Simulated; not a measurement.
Records of electronic-structure calculations.

Simulated STM of 1T-SiTe2, 2 layers, AA. The cell holds 6 atoms: 4 Te and 2 Si. Its edges and angles: a = 3.743 Å, b = 3.743 Å, c = 26.828 Å, α = 90.0°, β = 90.0°, γ = 120.0°. Vacuum lies along c. The calculation used plane-wave DFT, PBE-D4, built-in PAW; Tersoff-Hamann images (and 1 further level or step), with cutoff 420 eV, 24×24×1 k-mesh, Fermi-Dirac occupations, smearing width 0.05 eV, surface 1T-SiTe2, 2 layers, AA, biases (-0.8, -2, -3, 0.8, 2, 3) V, heights (3.5) Å in one of its runs. The work function is 4.72 eV. The filled states, sample bias -0.8 V, setpoint the mean density at 3.5 Å are corrugation 0.30 Å, highest over Te and the filled states, sample bias -2 V, setpoint the mean density at 3.5 Å are corrugation 0.33 Å, highest over Te. The filled states, sample bias -3 V, setpoint the mean density at 3.5 Å are corrugation 0.29 Å, highest over Te. The empty states, sample bias +0.8 V, setpoint the mean density at 3.5 Å are corrugation 0.20 Å, highest over Te and the empty states, sample bias +2 V, setpoint the mean density at 3.5 Å are corrugation 0.21 Å, highest over Te. The empty states, sample bias +3 V, setpoint the mean density at 3.5 Å are corrugation 0.066 Å, highest 2.2 Å off the nearest upper atom (Te). It took 4 runs, 9.5 min in all on 2 threads of Arm Neoverse N1, shared host (the runs of this entry). The bright spots lie over Te in the filled states and over Te or, by bias and height, over a site between the upper atoms in the empty states, with corrugations from 0.066 to 0.33 Å. Between 3 and 5 Å the density falls as exp(−2κz) with κ from 0.91 to 1.35 Å⁻¹, so the current drops by a factor of 6.1 to 15 per ångström. The program's warnings: xc potential rough in thin density. Spin-orbit coupling is left out, which matters for the bands of elements this heavy.

[Hosts, paths, dates, database ids (printed as entryN), source tags and the programs' standing remarks are cut or masked in the printed files.]
